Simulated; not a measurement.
# Changing one interface of Al/LiH/Al, part 2 of 6

The clean Al/LiH/Al junction against two with a changed interface. Both electrodes are Al fcc(111); the barrier is LiH rock salt(111) (H and H faces). In the first transport cell, after relaxation, the nearest pair of electrode and barrier is Al–H at 2.28 Å, at a slant, at the lower face and Al–H at 2.28 Å, at a slant, at the upper one. Added layers are forced onto the same net, whatever their own spacing. All share a net of side 2.835 Å, which strains the lower electrode by -0.8 % and the barrier by +0.0 %, against typed lattice constants near PBE's. The first steps treat the bulk electrodes alone.

PBE DFT, plane waves, PAW files (the session's first sound run).

So far: Starting point; Layer spacing of the electrode.

## Step 3: Relaxing the interfaces, 17 atoms

System of this step: Al/LiH/Al. The cell holds 17 atoms: 8 Al, 5 H and 4 Li. Cell: a = 2.835 Å, b = 2.835 Å, c = 41.531 Å, α = 90.0°, β = 90.0°, γ = 120.0°. Vacuum lies along c.

Tunnelling depends exponentially on distance, so the interfaces are relaxed first. A short slab in vacuum serves: only the barrier and the layers next to it are taken over, and later cells can add or drop layers in the barrier's middle. The dipole correction removes the field that unlike faces would set up across the vacuum.

Contents of input.yaml:

```yaml
crystal:
  lattice:
    - [2.835, 0.0, 0.0]
    - [-1.4175, 2.4551820197, 0.0]
    - [0.0, 0.0, 41.5312623845]
  atoms:
    - { symbol: Al, position: [0.0, 0.0, 0.1926259772] }
    - { symbol: Al, position: [0.33333333, 0.66666667, 0.2490871596] }
    - { symbol: Al, position: [0.66666667, 0.33333333, 0.3055483421] }
    - { symbol: Al, position: [0.0, 0.0, 0.3620095246] }
    - { symbol: H, position: [0.33333333, 0.66666667, 0.3884955965] }
    - { symbol: Li, position: [0.66666667, 0.33333333, 0.4163716973] }
    - { symbol: H, position: [0.0, 0.0, 0.4442477982] }
    - { symbol: Li, position: [0.33333333, 0.66666667, 0.4721238991] }
    - { symbol: H, position: [0.66666667, 0.33333333, 0.5] }
    - { symbol: Li, position: [0.0, 0.0, 0.5278761009] }
    - { symbol: H, position: [0.33333333, 0.66666667, 0.5557522018] }
    - { symbol: Li, position: [0.66666667, 0.33333333, 0.5836283027] }
    - { symbol: H, position: [0.0, 0.0, 0.6115044035] }
    - { symbol: Al, position: [0.33333333, 0.66666667, 0.6379904754] }
    - { symbol: Al, position: [0.66666667, 0.33333333, 0.6944516579] }
    - { symbol: Al, position: [0.0, 0.0, 0.7509128404] }
    - { symbol: Al, position: [0.33333333, 0.66666667, 0.8073740228] }
kpoints:
  mp_grid: { grid: [12, 12, 1] }
scf:
  occupations: { method: fermi_dirac, width: 0.1 }
  max_iter: 150
hamiltonian:
  xc: pbe
efield:
  axis: 3
  dipole_correction: true
relax:
  f_tol: 0.04
  max_steps: 60
output:
  forces: true
```

Started as:

```sh
$ dft run input.yaml --threads 4 --pin off --max-ram 10240MiB --backend cpu --events-out ev --progress --plain --runs-dir out
```

Numbers of over 12 decimals in the logs are rounded to 6 here.

The log of the run:

```text
[...]
Crystal: 17 atoms, lattice volume = 289.076 Å³
Basis set: ecut = 420 eV, 5719 PW (Γ), exchange–correlation on 40×40×576 points (8 copies of the dense FFT grid, shifted against one another)
Bands: 38, of which v1, the nominal top of the filled ones, is band 21 counted from 1 (20 counted from 0)
Symmetry: 6 space group operations
k-points: 19 of 144 (time reversal used)
[...]
SCF iter   1: F=—  HF=-5198.995488 eV  |F-HF|=—  |Δ(HF+E_count)|=         —  Δρ=3.35e-3  dr2=2.04e0  ethr=1.77e-3  p=0.000 e·Å  D=1.40e-14 V/Å  ΔV_dip=-0.00 eV  dr2_dipole=8.72e-8  V_vac-E_F(+/−)=3.98/3.98 eV  ⟨swp⟩=10.9  Hψ=4839  notcnv=0  defer=27
efield: sawtooth ramp at fractional position 0.9500 (placed from the atoms, in the widest stretch of the axis that holds none; the zero of the levels goes with the place), width 0.1000; the density the first Hamiltonian is built on has a dipole p = 0.000 e·Å; the dipole correction subtracts the counter field D = 1.40e-14 V/Å, which shifts the + side's vacuum level by -0.00 eV against the − side's; the planar-averaged density in the ramp window peaks in size at 2.2e-4 e/Å³
[...]
SCF iter   2: F=—  HF=-5198.931548 eV  |F-HF|=—  |Δ(HF+E_count)|=   6.39e-2  Δρ=1.41e-3  dr2=3.15e-2  ethr=1.77e-3  p=0.000 e·Å  D=1.23e-6 V/Å  ΔV_dip=-0.00 eV  dr2_dipole=6.21e-6  V_vac-E_F(+/−)=4.19/4.19 eV  ⟨swp⟩=1.9  Hψ=923  notcnv=0  defer=77
[...]
SCF iter   6: F=-5198.930285 eV  HF=-5198.930286 eV  |F-HF|=5.93e-7  |Δ(HF+E_count)|=   3.55e-7  Δρ=5.96e-6  dr2=7.47e-7  ethr=4.87e-8  p=0.000 e·Å  D=8.16e-8 V/Å  ΔV_dip=-0.00 eV  dr2_dipole=6.38e-11  V_vac-E_F(+/−)=4.22/4.22 eV  ⟨swp⟩=2.9  Hψ=2027  notcnv=0
SCF 1 converged in 6 iterations: F = -5198.930285 eV  dr2 = 7.47e-7
[...]
relax step   1: F+E_penalty+E_count = -5198.93028549 eV  Δ(F+E_penalty+E_count) = +0.000e0 eV  max|allowed force component| = 9.244e-1 eV/Å  Δτ_max = 0.0000 Å  (6 SCF iters, dr2 threshold 4.00e-5 eV, accepted)
[...]
SCF iter   1: F=—  HF=-5199.291135 eV  |F-HF|=—  |Δ(HF+E_count)|=         —  Δρ=6.70e-3  dr2=2.69e0  ethr=3.10e-3  p=0.000 e·Å  D=8.16e-8 V/Å  ΔV_dip=-0.00 eV  dr2_dipole=1.18e-8  V_vac-E_F(+/−)=4.13/4.13 eV  ⟨swp⟩=4.6  Hψ=2644  notcnv=0  defer=81
efield: sawtooth ramp at fractional position 0.9500 (handed on by an earlier solve), width 0.1000; the density the first Hamiltonian is built on has a dipole p = 0.000 e·Å; the dipole correction subtracts the counter field D = 8.16e-8 V/Å, which shifts the + side's vacuum level by -0.00 eV against the − side's; the planar-averaged density in the ramp window peaks in size at 2.9e-5 e/Å³
[...]
SCF iter   2: F=—  HF=-5199.192903 eV  |F-HF|=—  |Δ(HF+E_count)|=   9.82e-2  Δρ=2.45e-3  dr2=6.05e-2  ethr=3.10e-3  p=0.000 e·Å  D=2.00e-5 V/Å  ΔV_dip=-0.00 eV  dr2_dipole=4.20e-6  V_vac-E_F(+/−)=4.25/4.25 eV  ⟨swp⟩=1.5  Hψ=909  notcnv=0  defer=110
[...]
SCF iter   6: F=-5199.188182 eV  HF=-5199.188182 eV  |F-HF|=2.26e-7  |Δ(HF+E_count)|=   4.30e-6  Δρ=1.17e-5  dr2=6.39e-7  ethr=8.14e-8  p=-0.000 e·Å  D=-1.36e-7 V/Å  ΔV_dip=0.00 eV  dr2_dipole=1.36e-10  V_vac-E_F(+/−)=4.18/4.18 eV  ⟨swp⟩=4.3  Hψ=1865  notcnv=0
SCF 2 converged in 6 iterations: F = -5199.188182 eV  dr2 = 6.39e-7
[...]
relax step   2: F+E_penalty+E_count = -5199.18818211 eV  Δ(F+E_penalty+E_count) = -2.579e-1 eV  max|allowed force component| = 3.027e-1 eV/Å  Δτ_max = 0.1931 Å  (6 SCF iters, dr2 threshold 5.34e-5 eV, accepted)
[...]
SCF iter   6: F=-5199.287533 eV  HF=-5199.287534 eV  |F-HF|=1.01e-6  |Δ(HF+E_count)|=   1.51e-6  Δρ=1.21e-5  dr2=1.74e-6  ethr=1.40e-8  p=-0.000 e·Å  D=-1.44e-6 V/Å  ΔV_dip=0.00 eV  dr2_dipole=4.28e-10  V_vac-E_F(+/−)=4.12/4.12 eV  ⟨swp⟩=4.8  Hψ=1931  notcnv=0
WARN: efield: at this solve's end the planar-averaged density reaches 1.44e-5 e/Å³ inside the ramp window [0.9259, 0.0741] (bound 1e-5 e/Å³); the window's nearer edge stands 4.55 Å from this solve's nearest atom along the axis. Its work functions, free energy, forces, stress, dipole, levels and responses can be off, and this figure does not tell by how much. A short vacuum, a low `basis.ecutwfc` or `basis.ecutrho_ratio` and negative occupations (`scf.occupations.method`) can put density there. See the manual's quickstart, § The vacuum guard
SCF 3 converged in 6 iterations: F = -5199.287533 eV  dr2 = 1.74e-6
[...]
relax step   3: F+E_penalty+E_count = -5199.28753328 eV  Δ(F+E_penalty+E_count) = -9.935e-2 eV  max|allowed force component| = 1.057e-1 eV/Å  Δτ_max = 0.2000 Å  (6 SCF iters, dr2 threshold 5.73e-6 eV, accepted)
[...]
relax step   4: F+E_penalty+E_count = -5199.31290058 eV  Δ(F+E_penalty+E_count) = -2.537e-2 eV  max|allowed force component| = 5.186e-2 eV/Å  Δτ_max = 0.1859 Å  (7 SCF iters, accepted)
SCF iter   1: F=—  HF=-5199.319824 eV  |F-HF|=—  |Δ(HF+E_count)|=         —  Δρ=2.07e-3  dr2=2.61e-2  ethr=1.69e-3  p=0.000 e·Å  D=1.62e-7 V/Å  ΔV_dip=-0.00 eV  dr2_dipole=1.03e-8  V_vac-E_F(+/−)=4.06/4.06 eV  ⟨swp⟩=3.4  Hψ=1584  notcnv=0  defer=109
[...]
SCF iter   6: F=-5199.316544 eV  HF=-5199.316544 eV  |F-HF|=5.05e-8  |Δ(HF+E_count)|=   4.61e-7  Δρ=3.61e-6  dr2=3.39e-8  ethr=2.44e-10  p=-0.000 e·Å  D=-3.70e-7 V/Å  ΔV_dip=0.00 eV  dr2_dipole=2.03e-9  V_vac-E_F(+/−)=4.06/4.06 eV  ⟨swp⟩=5.1  Hψ=2194  notcnv=0
[...]
SCF 5 converged in 6 iterations: F = -5199.316544 eV  dr2 = 3.39e-8
relax step   5: F+E_penalty+E_count = -5199.31654400 eV  Δ(F+E_penalty+E_count) = -3.643e-3 eV  max|allowed force component| = 2.360e-2 eV/Å  Δτ_max = 0.0493 Å  (6 SCF iters, accepted)
SCF converged after 6 iterations
Free energy (F): -5199.316544 eV
[...]
Internal energy: -5199.197374 eV  (E = F + TS)
E sigma→0 (E₀):  -5199.256959 eV
Entropy (-TS):   -0.119170 eV (-7.010 meV/atom)
Fermi energy:    3.017054 eV
Dipole field:    D = -0.000051 V/Å  (p = -0.000081 e·Å, saw-weighted, corrected)
Work function:   Φ+ = 4.0594 eV   Φ− = 4.0574 eV
Levels:          The Fermi level and band energies are counted from a zero that moves with the ramp; work functions are not
Vacuum region:   at the solve's end the planar-averaged density reaches 2.17e-5 e/Å³ inside the ramp window [0.9259, 0.0741] (bound 1e-5 e/Å³)
[...]
--- Forces (eV/Å), atoms counted from 1 ---
  atom   1  Al    -0.00000000    -0.00000000    -0.01068555
  atom   2  Al     0.00000000     0.00000000     0.00013072
  atom   3  Al     0.00000000     0.00000000     0.00673926
  atom   4  Al     0.00000000     0.00000000    -0.00186128
  atom   5  H      0.00000000     0.00000000    -0.01319346
  atom   6  Li     0.00000000     0.00000000     0.02360228
  atom   7  H      0.00000000    -0.00000000    -0.00922630
  atom   8  Li    -0.00000000     0.00000000    -0.00012094
  atom   9  H      0.00000000    -0.00000000     0.00000208
  atom  10  Li     0.00000000    -0.00000000     0.00011849
  atom  11  H      0.00000000     0.00000000     0.00922578
  atom  12  Li     0.00000000    -0.00000000    -0.02359466
  atom  13  H      0.00000000    -0.00000000     0.01320045
  atom  14  Al     0.00000000     0.00000000     0.00182004
  atom  15  Al     0.00000000    -0.00000000    -0.00670816
  atom  16  Al     0.00000000    -0.00000000    -0.00010968
  atom  17  Al    -0.00000000     0.00000000     0.01065801
  max |Σ_I F_I| component: 2.92e-6 eV/Å
--- Relaxed structure (5 steps of the walk, 5 accepted, 0 SCFs on fresh bases) ---
  F+E_penalty+E_count = -5199.31654400 eV   max|allowed force component| = 2.360e-2 eV/Å
  atoms:
    - { symbol: Al, position: [3.047671049865974e-17, 2.6827188085112133e-17, 0.179555] }
    - { symbol: Al, position: [0.333333, 0.666667, 0.236467] }
    - { symbol: Al, position: [0.666667, 0.333333, 0.293066] }
    - { symbol: Al, position: [3.047671049865974e-17, 2.6827188085112133e-17, 0.350447] }
    - { symbol: H, position: [0.333333, 0.666667, 0.388800] }
    - { symbol: Li, position: [0.666667, 0.333333, 0.416376] }
    - { symbol: H, position: [3.0476710498659746e-17, 2.6827188085112136e-17, 0.444307] }
    - { symbol: Li, position: [0.333333, 0.666667, 0.472177] }
    - { symbol: H, position: [0.666667, 0.333333, 0.500000] }
    - { symbol: Li, position: [3.0476710498659746e-17, 2.6827188085112136e-17, 0.527823] }
    - { symbol: H, position: [0.333333, 0.666667, 0.555693] }
    - { symbol: Li, position: [0.666667, 0.333333, 0.583624] }
    - { symbol: H, position: [3.0476710498659746e-17, 2.6827188085112136e-17, 0.611200] }
    - { symbol: Al, position: [0.333333, 0.666667, 0.649553] }
    - { symbol: Al, position: [0.666667, 0.333333, 0.706934] }
    - { symbol: Al, position: [3.0476710498659746e-17, 2.6827188085112136e-17, 0.763533] }
    - { symbol: Al, position: [0.333333, 0.666667, 0.820445] }
```

The job ended after 20 s (4 threads of Arm Neoverse V1, shared host; peak memory 0.58 GiB; 79 s of CPU time).

Step by step:

| step | energy less that of the first step (eV) | largest force component (eV/Å) |
| --- | --- | --- |
| 1 | 0.0000 | 0.9244 |
| 2 | -0.2579 | 0.3027 |
| 3 | -0.3572 | 0.1057 |
| 4 | -0.3826 | 0.0519 |
| 5 | -0.3863 | 0.0236 |

The run keeps the 6 symmetry operations that it works with, so distortions that break them were not tested.

The atoms that moved most (Å):

| atom | dx | dy | dz | length |
| --- | --- | --- | --- | --- |
| Al17 | 0.000 | 0.000 | 0.543 | 0.543 |
| Al1 | 0.000 | 0.000 | -0.543 | 0.543 |
| Al2 | 0.000 | 0.000 | -0.524 | 0.524 |
| Al16 | 0.000 | 0.000 | 0.524 | 0.524 |
| Al3 | 0.000 | 0.000 | -0.518 | 0.518 |
| Al15 | 0.000 | 0.000 | 0.518 | 0.518 |
| Al14 | 0.000 | 0.000 | 0.480 | 0.480 |
| Al4 | 0.000 | 0.000 | -0.480 | 0.480 |

Numbers from this step:

| Quantity | Value |
| --- | --- |
| free energy | -5199.3165 eV |
| Fermi energy | 3.017 eV |

The largest force component on a free atom ends at 0.024 eV/Å. At one or more of this run's solves the program warned of density in the dipole ramp over its bound, where dipole, forces and levels can be off.

(Part 2 of 6 ends here.)

[Logs are printed without paths, hosts, clocks, repeated set-up lines and the standing remarks that a program may print on its own settings, such as how far it seeks lower states.]

[Hosts, paths, dates, database ids (printed as entryN), source tags and the programs' standing remarks are cut or masked in the printed files.]
